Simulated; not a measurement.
# The Bi2Se3 quintuple layer monolayer under a gate

How does the Bi2Se3 quintuple layer monolayer take up charge from its gate?

Method: plane-wave DFT, PBE-D3(BJ), built-in PAW.

## 1. The starting structure

The cell holds 5 atoms: 3 Se and 2 Bi. Cell: a = 4.190 Å, b = 4.190 Å, c = 45.400 Å, α = 90.0°, β = 90.0°, γ = 120.0°. Vacuum lies along c.

Structure file:

```cif
data_structure
_symmetry_space_group_name_H-M 'P 1'
_symmetry_Int_Tables_number 1
_cell_length_a 4.1900
_cell_length_b 4.1900
_cell_length_c 45.4000
_cell_angle_alpha 90.000
_cell_angle_beta 90.000
_cell_angle_gamma 120.000
_cell_volume 690.26
loop_
_atom_site_label
_atom_site_type_symbol
_atom_site_fract_x
_atom_site_fract_y
_atom_site_fract_z
_atom_site_occupancy
Se1 Se 0.33333 0.66667 0.42070 1
Bi2 Bi 0.66667 0.33333 0.45705 1
Se3 Se 0.00000 0.00000 0.50000 1
Bi4 Bi 0.33333 0.66667 0.54295 1
Se5 Se 0.66667 0.33333 0.57930 1
```

## 2. Relaxation

The starting cell is a guess, so the in-plane lattice and the atoms are relaxed first, with the slab cut off from its images along the normal.

File input.yaml:

```yaml
crystal:
  lattice:
    - [4.19, 0.0, 0.0]
    - [-2.095, 3.6286464419, 0.0]
    - [0.0, 0.0, 45.4000000022]
  atoms:
    - { symbol: Se, position: [0.3333333333, 0.6666666667, 0.4207048458] }
    - { symbol: Bi, position: [0.6666666667, 0.3333333333, 0.4570484581] }
    - { symbol: Se, position: [0.0, 0.0, 0.5] }
    - { symbol: Bi, position: [0.3333333333, 0.6666666667, 0.5429515419] }
    - { symbol: Se, position: [0.6666666667, 0.3333333333, 0.5792951542] }
  periodic: [true, true, false]
kpoints:
  mp_grid: { grid: [12, 12, 1] }
hamiltonian:
  xc: pbe
  dispersion: d3bj
scf:
  occupations: { method: fermi_dirac, width: 0.05 }
  convergence: { dr2_threshold: 1.0e-09 }
relax:
  f_tol: 0.004
  max_steps: 90
  cell: {}
output:
  write_potential: true
  write_density: true
  volumetric_format: npy
```

Run with:

```sh
dft run input.yaml --threads 4 --pin off --max-ram 16384MiB --backend cpu --events-out ev --progress --plain --runs-dir out
```

Numbers of over 12 decimals in the logs are rounded to 6 here.

Output:

```text
Warning: relax.cell: scf.convergence.dr2_threshold = 1e-9 eV is looser than the 1.69010275792e-10 eV advised for a relaxation that steers and ends on the stress (1e-10 eV for each atom of the cell: 5, times the square of relax.cell.stress_2d_tol = 0.05 N/m over 17.2 Å (the atoms' height at the walk's start and 5 Å past either face), 2.907e-2 GPa, over a crystal's default 0.05). What an SCF threshold leaves in a stress goes as its square root, and in the free energy as the threshold itself, and one threshold admits the most on a small cell: [figures from the program's tests cut] Set scf.convergence.dr2_threshold to 1.69010275792e-10 eV or tighter. [rest of the remark cut]
Engine: dft, aarch64-unknown-linux-gnu
Pseudopotentials: kind: paw
Pseudopotential: Se, paw, valence charge 16, recommended cutoff 420 eV (normal), Se.paw
Pseudopotential: Bi, paw, valence charge 15, recommended cutoff 420 eV (normal), Bi.paw
Functional definition: PBE
  parameter kappa = 0.804
  parameter beta = 0.066725
  exchange = pbe_x(kappa = kappa, mu = beta*pi^2/3)
  correlation = pbe_c(beta = beta)
Crystal: 5 atoms, lattice volume = 690.263 Å³
Basis set: ecut = 420 eV, 13285 PW (Γ), exchange–correlation on 60×60×640 points (8 copies of the dense FFT grid, shifted against one another)
Bands: 47, of which v1, the nominal top of the filled ones, is band 39 counted from 1 (38 counted from 0)
Symmetry: 12 space group operations
Space group: P-3m1 (ITA 164), of the structure as read, at distance tolerance 8.8e-5 Å
k-points: 19 of 144
Non-local potential: Se, projectors of the file, l = 0: 2, l = 1: 2, l = 2: 3, l = 3: 1
Non-local potential: Bi, projectors of the file, l = 0: 2, l = 1: 2, l = 2: 2, l = 3: 2
PAW form: soft (Blöchl's): semilocal exchange-correlation on the pseudo side does not see the compensation charge
PAW one-centre angular grid: Se, 590 points (default); XC on 64 Gauss nodes
PAW one-centre angular grid: Bi, 590 points (default); XC on 64 Gauss nodes
Initial density: superposition of atomic densities (neutral atoms: chi_scale 0, normalization atom), corrected by the library's trained network
Initial wavefunctions: pseudopotential atomic-orbital guess
Functional: x = pbe(κ = 0.804, μ = 0.219515), c = pbe(β = 0.066725)
SCF iter   1: F=—  HF=-41203.750914 eV  |F-HF|=—  |Δ(HF+E_count)|=         —  Δρ=5.71e-4  dr2=3.68e-3  ethr=1.77e-3  ⟨swp⟩=18.8  Hψ=5577  notcnv=0  defer=4
preconditioner: auto → Resta (q_TF=auto, 1.897 Å⁻¹)  ε∞=1.7  [insulator: Δε(μ)=0.983 eV  Ē_g=8.976 eV  σ=0.050 eV  W_gap=1.00  n_scr=92 (ndim 8)  ℏωp=7.5 eV  f_vac=0.765  D(μ)=0.00/eV (n_scr^D=0)  ε∞_Penn≈1.7  vacuum switching on, ρ_ref=5.8e-3 e/Å³]
SCF iter   2: F=—  HF=-41203.753310 eV  |F-HF|=—  |Δ(HF+E_count)|=   2.40e-3  Δρ=3.25e-4  dr2=3.78e-3  ethr=4.72e-6  ⟨swp⟩=4.7  Hψ=2576  notcnv=0  defer=29
SCF iter   3: F=—  HF=-41203.753507 eV  |F-HF|=—  |Δ(HF+E_count)|=   1.96e-4  Δρ=2.83e-4  dr2=3.69e-3  ethr=4.72e-6  ⟨swp⟩=2.0  Hψ=1014  notcnv=0  defer=29
SCF iter   4: F=—  HF=-41203.753280 eV  |F-HF|=—  |Δ(HF+E_count)|=   2.26e-4  Δρ=9.81e-5  dr2=1.42e-4  ethr=4.72e-6  ⟨swp⟩=1.3  Hψ=884  notcnv=0  defer=29
SCF iter   5: F=—  HF=-41203.753371 eV  |F-HF|=—  |Δ(HF+E_count)|=   9.06e-5  Δρ=2.65e-5  dr2=9.44e-6  ethr=1.82e-7  ⟨swp⟩=3.0  Hψ=1230  notcnv=0  defer=29
SCF iter   6: F=—  HF=-41203.753379 eV  |F-HF|=—  |Δ(HF+E_count)|=   7.56e-6  Δρ=8.86e-6  dr2=6.64e-7  ethr=1.21e-8  ⟨swp⟩=3.1  Hψ=1406  notcnv=0  defer=29
SCF iter   7: F=—  HF=-41203.753151 eV  |F-HF|=—  |Δ(HF+E_count)|=   2.28e-4  Δρ=3.29e-6  dr2=1.35e-7  ethr=8.51e-10  ⟨swp⟩=3.1  Hψ=1579  notcnv=0  defer=29
SCF iter   8: F=—  HF=-41203.753151 eV  |F-HF|=—  |Δ(HF+E_count)|=   5.28e-8  Δρ=7.76e-7  dr2=4.48e-9  ethr=1.73e-10  ⟨swp⟩=3.2  Hψ=1781  notcnv=0  defer=29
SCF iter   9: F=-41203.753151 eV  HF=-41203.753151 eV  |F-HF|=1.44e-9  |Δ(HF+E_count)|=   2.09e-8  Δρ=2.33e-7  dr2=3.85e-10  ethr=1.28e-12  ⟨swp⟩=12.6  Hψ=7185  notcnv=0
SCF 1 converged in 9 iterations: F = -41203.753151 eV  dr2 = 3.85e-10
  greatest PAW one-centre occupation: 1.000 electrons in one spin orbital (limit 2), on the Se atom at site 4 (counted from 0), in its partial waves of l = 2
relax step   1: F+E_penalty+E_count = -41203.75315095 eV  Δ(F+E_penalty+E_count) = +0.000e0 eV  max|allowed force component| = 6.557e-1 eV/Å  Δτ_max = 0.0000 Å  P = -2.981 N/m  Ω = 690.263 Å³  fix = [c, alpha, beta]  reactions: c -0.000 N/m  (9 SCF iters, accepted)
Crystal: 5 atoms, lattice volume = 677.643 Å³
Basis set: ecut = 420 eV, 13069 PW (Γ), exchange–correlation on 60×60×640 points (8 copies of the dense FFT grid, shifted against one another)
Initial density: handed on by an earlier stage of this run
Initial wavefunctions: those handed on with the density
iter 1 solved again at ethr=1.10e-4 eV; its pass at ethr=3.10e-3 eV (dr2=8.62e-2 eV) is discarded
SCF iter   1: F=—  HF=-41203.812012 eV  |F-HF|=—  |Δ(HF+E_count)|=         —  Δρ=2.27e-3  dr2=8.76e-2  ethr=1.10e-4  ⟨swp⟩=3.4  Hψ=4972  notcnv=0
preconditioner: auto → Resta (q_TF=auto, 1.903 Å⁻¹)  ε∞=1.7  [insulator: Δε(μ)=0.758 eV  Ē_g=9.347 eV  σ=0.050 eV  W_gap=1.00  n_scr=92 (ndim 8)  ℏωp=7.5 eV  f_vac=0.773  D(μ)=0.00/eV (n_scr^D=0)  ε∞_Penn≈1.7  vacuum switching on, ρ_ref=6.3e-3 e/Å³]
SCF iter   2: F=—  HF=-41203.816480 eV  |F-HF|=—  |Δ(HF+E_count)|=   4.47e-3  Δρ=1.88e-3  dr2=1.50e-1  ethr=1.10e-4  ⟨swp⟩=5.1  Hψ=1815  notcnv=0
SCF iter   3: F=—  HF=-41203.799419 eV  |F-HF|=—  |Δ(HF+E_count)|=   1.71e-2  Δρ=9.85e-4  dr2=1.07e-2  ethr=1.10e-4  ⟨swp⟩=3.7  Hψ=1329  notcnv=0  defer=1
SCF iter   4: F=—  HF=-41203.798596 eV  |F-HF|=—  |Δ(HF+E_count)|=   8.23e-4  Δρ=3.05e-4  dr2=7.20e-4  ethr=1.37e-5  ⟨swp⟩=2.5  Hψ=1376  notcnv=0  defer=4
SCF iter   5: F=—  HF=-41203.798651 eV  |F-HF|=—  |Δ(HF+E_count)|=   5.53e-5  Δρ=9.55e-5  dr2=3.81e-5  ethr=9.22e-7  ⟨swp⟩=2.9  Hψ=1589  notcnv=0  defer=4
SCF iter   6: F=—  HF=-41203.798654 eV  |F-HF|=—  |Δ(HF+E_count)|=   2.28e-6  Δρ=2.40e-5  dr2=3.32e-6  ethr=4.89e-8  ⟨swp⟩=3.0  Hψ=1589  notcnv=0  defer=4
SCF iter   7: F=—  HF=-41203.798428 eV  |F-HF|=—  |Δ(HF+E_count)|=   2.26e-4  Δρ=4.51e-6  dr2=1.27e-7  ethr=4.26e-9  ⟨swp⟩=3.2  Hψ=1513  notcnv=0  defer=4
SCF iter   8: F=—  HF=-41203.798428 eV  |F-HF|=—  |Δ(HF+E_count)|=   1.69e-7  Δρ=1.93e-6  dr2=4.52e-8  ethr=1.63e-10  ⟨swp⟩=2.9  Hψ=1847  notcnv=0  defer=4
SCF iter   9: F=—  HF=-41203.798428 eV  |F-HF|=—  |Δ(HF+E_count)|=   2.12e-8  Δρ=4.47e-7  dr2=1.34e-9  ethr=5.80e-11  ⟨swp⟩=4.0  Hψ=1881  notcnv=0  defer=4
[...]
SCF iter   2: F=—  HF=-41203.854407 eV  |F-HF|=—  |Δ(HF+E_count)|=   2.33e-3  Δρ=1.11e-3  dr2=5.57e-2  ethr=3.28e-5  ⟨swp⟩=4.1  Hψ=1637  notcnv=0
SCF iter   3: F=—  HF=-41203.848342 eV  |F-HF|=—  |Δ(HF+E_count)|=   6.07e-3  Δρ=5.07e-4  dr2=1.58e-3  ethr=3.28e-5  ⟨swp⟩=3.0  Hψ=1250  notcnv=0
SCF iter   4: F=—  HF=-41203.848192 eV  |F-HF|=—  |Δ(HF+E_count)|=   1.50e-4  Δρ=1.17e-4  dr2=7.13e-5  ethr=2.03e-6  ⟨swp⟩=3.3  Hψ=1637  notcnv=0
SCF iter   5: F=—  HF=-41203.848214 eV  |F-HF|=—  |Δ(HF+E_count)|=   2.14e-5  Δρ=4.30e-5  dr2=8.75e-6  ethr=9.15e-8  ⟨swp⟩=2.8  Hψ=1846  notcnv=0
SCF iter   6: F=—  HF=-41203.848219 eV  |F-HF|=—  |Δ(HF+E_count)|=   5.70e-6  Δρ=1.04e-5  dr2=7.29e-7  ethr=1.12e-8  ⟨swp⟩=2.8  Hψ=1338  notcnv=0
SCF iter   7: F=—  HF=-41203.847993 eV  |F-HF|=—  |Δ(HF+E_count)|=   2.27e-4  Δρ=2.64e-6  dr2=4.95e-8  ethr=9.35e-10  ⟨swp⟩=2.9  Hψ=1457  notcnv=0
SCF iter   8: F=—  HF=-41203.847993 eV  |F-HF|=—  |Δ(HF+E_count)|=   5.77e-8  Δρ=1.12e-6  dr2=6.48e-9  ethr=6.35e-11  ⟨swp⟩=3.1  Hψ=1836  notcnv=0
SCF iter   9: F=-41203.847993 eV  HF=-41203.847993 eV  |F-HF|=9.82e-10  |Δ(HF+E_count)|=   2.50e-8  Δρ=2.07e-7  dr2=2.87e-10  ethr=1.28e-12  ⟨swp⟩=12.3  Hψ=6769  notcnv=0
SCF 3 converged in 9 iterations: F = -41203.847993 eV  dr2 = 2.87e-10
relax step   3: F+E_penalty+E_count = -41203.84799268 eV  Δ(F+E_penalty+E_count) = -4.956e-2 eV  max|allowed force component| = 8.734e-3 eV/Å  Δτ_max = 0.0973 Å  P = -0.456 N/m  Ω = 675.379 Å³  energy of the carried Pulay correction = +4.176e-4 eV  fix = [c, alpha, beta]  reactions: c -0.000 N/m  (9 SCF iters, accepted)
[...]
relax step   4: F+E_penalty+E_count = -41203.84989435 eV  Δ(F+E_penalty+E_count) = -1.902e-3 eV  max|allowed force component| = 6.914e-3 eV/Å  Δτ_max = 0.0114 Å  P = -0.154 N/m  Ω = 670.736 Å³  energy of the carried Pulay correction = +5.497e-4 eV  fix = [c, alpha, beta]  reactions: c -0.000 N/m  (7 SCF iters, accepted)
[...]
relax step   5: F+E_penalty+E_count = -41203.85014262 eV  Δ(F+E_penalty+E_count) = -2.483e-4 eV  max|allowed force component| = 1.092e-3 eV/Å  Δτ_max = 0.0033 Å  P = -0.009 N/m  Ω = 668.833 Å³  energy of the carried Pulay correction = +6.042e-4 eV  fix = [c, alpha, beta]  reactions: c -0.000 N/m  (7 SCF iters, accepted)
Initial wavefunctions: pseudopotential atomic-orbital guess (no wavefunctions were taken with the density)
iter 1 solved again at ethr=5.95e-7 eV; its pass at ethr=3.10e-3 eV (dr2=4.64e-4 eV) is discarded
SCF iter   1: F=—  HF=-41203.849442 eV  |F-HF|=—  |Δ(HF+E_count)|=         —  Δρ=1.62e-5  dr2=3.43e-7  ethr=5.95e-7  ⟨swp⟩=5.5  Hψ=8641  notcnv=0
eigensolver tolerance schedule: the retry pair's looser diagonalisation over-reported the residual by 1353.04 of it (diagonalisation noise at 0.35 of the residual, at the tolerance the schedule requests for it); recorded, not acted on — ethr = c·dr2/N_el stays at c = 1.0e-1
preconditioner: auto → Resta (q_TF=auto, 1.907 Å⁻¹)  ε∞=1.7  [insulator: Δε(μ)=0.943 eV  Ē_g=9.236 eV  σ=0.050 eV  W_gap=1.00  n_scr=92 (ndim 8)  ℏωp=7.6 eV  f_vac=0.768  D(μ)=0.00/eV (n_scr^D=0)  ε∞_Penn≈1.7  vacuum switching on, ρ_ref=6.2e-3 e/Å³]
SCF iter   2: F=—  HF=-41203.849497 eV  |F-HF|=—  |Δ(HF+E_count)|=   5.57e-5  Δρ=7.72e-6  dr2=9.30e-8  ethr=4.39e-10  ⟨swp⟩=5.2  Hψ=2927  notcnv=0
SCF iter   3: F=—  HF=-41203.849497 eV  |F-HF|=—  |Δ(HF+E_count)|=   1.24e-7  Δρ=2.94e-6  dr2=3.72e-7  ethr=1.19e-10  ⟨swp⟩=2.8  Hψ=1744  notcnv=0  recentre
SCF iter   4: F=—  HF=-41203.849497 eV  |F-HF|=—  |Δ(HF+E_count)|=   3.68e-8  Δρ=1.57e-6  dr2=1.41e-8  ethr=1.19e-10  ⟨swp⟩=2.9  Hψ=1390  notcnv=0
SCF iter   5: F=-41203.849497 eV  HF=-41203.849497 eV  |F-HF|=1.06e-9  |Δ(HF+E_count)|=   1.54e-9  Δρ=7.19e-7  dr2=8.18e-10  ethr=1.28e-12  ⟨swp⟩=15.5  Hψ=7781  notcnv=0
SCF 6 converged in 5 iterations: F = -41203.849497 eV  dr2 = 8.18e-10
relax step   6: F+E_penalty+E_count = -41203.84949729 eV  Δ(F+E_penalty+E_count) = +6.453e-4 eV  max|allowed force component| = 9.931e-4 eV/Å  Δτ_max = 0.0000 Å  P = -0.007 N/m  Ω = 668.833 Å³  fix = [c, alpha, beta]  reactions: c -0.000 N/m  stress off target by 6.97e-3 N/m on what of the cell is left free  SCF on the basis re-selected at this cell (its energy is not comparable with the rows above)  (5 SCF iters)
basis re-selected at this cell: Δ(F+E_penalty+E_count) = +6.453e-4 eV, ΔP = +0.002 N/m vs the last step (what re-selecting the basis moved, of the pressure what is left beyond the Pulay correction that the steps carried, after the strain that the cell walked since its last selection, with what the two solves' SCF thresholds leave and, on support functions, any second-order correction that the steps lacked; it is no m [...]
WARN: The output density's exchange-correlation potential varies sharply where the density is thin. Do not read a vacuum level from v_tot or v_xc, or from such a field of the output density. On a cell that repeats whose density bears no net charge and no dipole along the vacuum's axis use v_es (v_loc + v_h of the components); under efield.dipole_correction with no amplitude use v_es + v_field, which holds any externa [...]
SCF converged after 5 iterations
Free energy (F): -41203.849497 eV
Harris-Foulkes:  -41203.849497 eV  (|F-HF|=1.06e-9)
Internal energy: -41203.849491 eV  (E = F + TS)
E sigma→0 (E₀):  -41203.849494 eV
Entropy (-TS):   -0.000006 eV (-0.001 meV/atom)
Fermi energy:    -5.389243 eV
--- Per-component energies (eV) ---
  E_band       = -2462.319136
  E_kinetic    = 956.969774
  E_local      = -322819.799610  (includes V_loc(G=0)·N_el)
  E_nonlocal   = -663.350615
  E_hartree    = 160281.235712
  E_xc         = -616.426538
  E_vxc        = -584.026855  (∫ρ·V_xc dr)
  E_paw        = -27059.083795  (= ΣΔE_a)
  E_vpaw       = 85.414147  (= ΣTr[D̂ρ^β])
  E_aug_tail   = -0.002637  (compensation charges beyond the density's cutoff)
  E_ewald      = 148718.202096
  E_disp       = -1.593879  (pairwise vdW)
  E_smearing   = -0.000006  (= −TS)
  E_closure    = 0.000000  (closes the sum)
  Σ components = -41203.849497   (vs F -41203.849497, Δ=0.00e0)
--- Forces (eV/Å), atoms counted from 1 ---
  atom   1  Se     0.00000000    -0.00000000     0.00010158
  atom   2  Bi    -0.00000000     0.00000000    -0.00099310
  atom   3  Se     0.00000000     0.00000000     0.00000000
  atom   4  Bi     0.00000000    -0.00000000     0.00099310
  atom   5  Se     0.00000000     0.00000000    -0.00010158
  max |Σ_I F_I| component: 2.31e-18 eV/Å
--- 2D stress c σ (N/m, compression-positive) ---
       -0.006971      -0.000000       0.000000
       -0.000000      -0.006971      -0.000000
        0.000000      -0.000000      -0.000000
  P = ½ c Tr σ = -0.0070 N/m
--- Band table (eV; the first three rows and the last of 19) ---
  k-point 0: bands = [... 35 lower, -6.6842, -6.5792, -6.5792, -6.2997, -4.9975, -3.7494, -3.7494, -3.2412, ... 4 higher]
  k-point 1: bands = [... 35 lower, -7.0251, -6.5437, -6.3462, -5.9964, -4.5628, -3.9946, -3.6369, -3.0261, ... 4 higher]
  k-point 2: bands = [... 35 lower, -7.2417, -6.5330, -6.2744, -6.0087, -4.2707, -3.4766, -3.3966, -3.0632, ... 4 higher]
  k-point 18: bands = [... 35 lower, -8.2294, -7.2684, -6.3458, -6.3458, -3.6362, -2.8336, -2.8336, -1.5756, ... 4 higher]
  the weakly bound empty levels are not read free of the cell's end (no_gap_told)
--- Relaxed structure (5 steps of the walk, 5 accepted, 1 SCFs on fresh bases) ---
  F+E_penalty+E_count = -41203.84949729 eV   max|allowed force component| = 9.931e-4 eV/Å   (the final SCF, on the basis selected at the relaxed cell)
  cell:  # Å, volume = 668.8327 Å³
    - [4.124445, 0, 0]
    - [-2.062222, 3.571874, 0]
    - [0, 0, 45.4000000022]
  atoms:
    - { symbol: Se, position: [0.333333, 0.666667, 0.422527] }
    - { symbol: Bi, position: [0.666667, 0.333333, 0.457320] }
    - { symbol: Se, position: [0, 0, 0.5] }
    - { symbol: Bi, position: [0.333333, 0.666667, 0.542680] }
    - { symbol: Se, position: [0.666667, 0.333333, 0.577473] }
```

It took 95 s on 4 threads of Arm Neoverse N1, shared host; peak memory 1.5 GiB.

Step by step:

```
step  energy less that of the first step (eV)  largest force component (eV/Å)  volume (Å³)
   1                                   0.0000                          0.6557       690.26
   2                                  -0.0453                          0.5673       677.64
   3                                  -0.0948                          0.0087       675.38
   4                                  -0.0967                          0.0069       670.74
   5                                  -0.0970                          0.0011       668.83
  6*                                  -0.0963                          0.0010       668.83
```

Relaxation steps marked * repeat the geometry before them on a plane-wave basis chosen anew for their cell, so energy and pressure can jump there.

Forces are held to the 12 operations that the run works with; a distortion that breaks them can't arise in this run.

```
cell as run  before  after  change
      a (Å)   4.190  4.124  -1.6 %
      b (Å)   4.190  4.124  -1.6 %
```

The atoms that moved most (Å, along periodic axes as changes of fractional coordinates times the final cell, across vacuum about the mean position):

```
atom     dx     dy      dz  length
 Se5  0.000  0.000  -0.083   0.083
 Se1  0.000  0.000   0.083   0.083
 Bi4  0.000  0.000  -0.012   0.012
 Bi2  0.000  0.000   0.012   0.012
```

Final coordinates:

```xyz
5
Lattice="4.1244 0.0000 0.0000 -2.0622 3.5719 0.0000 0.0000 0.0000 45.4000" Properties=species:S:1:pos:R:3
Se    0.0000    2.3812   19.1827
Bi    2.0622    1.1906   20.7623
Se    0.0000    0.0000   22.7000
Bi    0.0000    2.3812   24.6377
Se    2.0622    1.1906   26.2173
```

The lattice constant a goes from 4.190 to 4.124 Å.

(Part 1 of 4 ends here.)

[Logs are printed without paths, hosts, clocks, repeated set-up lines and the standing remarks that a program may print on its own settings, such as how far it seeks lower states.]

[Hosts, paths, dates, database ids (printed as entryN), source tags and the programs' standing remarks are cut or masked in the printed files.]

[Maps of the electrostatic potential energy from the program leave out the sawtooth potential of an applied field or a dipole correction, so their vacuum need not be flat; planar profiles and work functions include it.]
